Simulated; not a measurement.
## Ca3PbO (model cell, started as antiperovskite): heat capacity C_V against temperature, fitted and tested on a withheld row

System: Ca3PbO (model cell, started as antiperovskite), 1 Pb, 1 O and 3 Ca in the cell, space group Pm-3m. Cell as run: a = 4.728, b = 4.728, c = 4.728 Å, angles 90.0, 90.0, 90.0°, 5 atoms. From the study “Ca3PbO (model cell, started as antiperovskite): phonons and vibrational spectra”.

Method: DFT LDA, scalar-relativistic, plane waves, PAW; PAW set soft_1. Settings shared by all rows: cutoff 420 eV, 8×8×8 k-mesh, 2×2×2 q-mesh, Methfessel-Paxton occupations, smearing width 0.2 eV, PAW set soft 1. Spin-orbit coupling is left out, which can matter for the heavy elements here. The starting cell was built on a prototype and not taken from a measurement, so the phase need not exist. These are harmonic frequencies at zero temperature: anharmonic shifts, linewidths and thermal expansion are left out.

Harmonic thermodynamic functions per atom, from the density of states. Interpolated from a 2×2×2 q mesh.

Results; the value marked ? is withheld:

```tsv
temperature (K)	heat capacity C_V (J/mol-atom/K)
0	0.00
50	6.75
100	14.36
200	20.92
300	22.96
400	23.78
500	24.19
600	24.41
700	?
800	24.64
900	24.70
1000	24.75
```

**Question.** Fit the rows given and predict the heat capacity C_V at temperature = 700 K.

**Law.** At high temperature the harmonic heat capacity approaches 3R as C_V = 3R (1 − Θ²/20T² + b/T⁴), a parabola in 1/T², with Θ the second-moment Debye temperature. Only rows above 0.85 × 3R are used. In symbols, C_V = c0 + c1 w + c2 w², w = 10⁴/T², with heat capacity C_V in J/mol-atom/K.

**Fit.** Least squares on 7 rows gives c0 = 24.9406, c1 = -19.4465 and c2 = 14.5714.

```tsv
temperature (K)	w	computed	fit	computed − fit
300	0.11111	22.96	22.960	0.000
400	0.0625	23.78	23.782	-0.002
500	0.04	24.19	24.186	0.004
600	0.027778	24.41	24.412	-0.002
800	0.015625	24.64	24.640	0.000
900	0.012346	24.70	24.703	-0.003
1000	0.01	24.75	24.748	0.002
```

The intercept, 24.94, stands against 3R = 24.94 J/(mol K). From the linear term, Θ = √(−20 × 10⁴ c1 / c0) = 395 K.

**Prediction.** At temperature = 700 K, w = 0.020408, so the law predicts 24.550 J/mol-atom/K. The computed value is 24.55 J/mol-atom/K, within one unit of its last digit of the prediction. The row lies between fitted rows, so this is an interpolation. The miss is of the size of the rounding of the printed values.

Cost of the run (DFPT phonons, LDA, Ca3PbO, 5 atoms, k-mesh 8×8×8, cutoff 420 eV, q-mesh 2×2×2): 3 min of wall time on 4 threads of Arm Neoverse V2, shared host.

[Logs are printed without paths, hosts, clocks, repeated set-up lines and the standing remarks that a program may print on its own settings, such as how far it seeks lower states.]

[Hosts, paths, dates, database ids (printed as entryN), source tags and the programs' standing remarks are cut or masked in the printed files.]
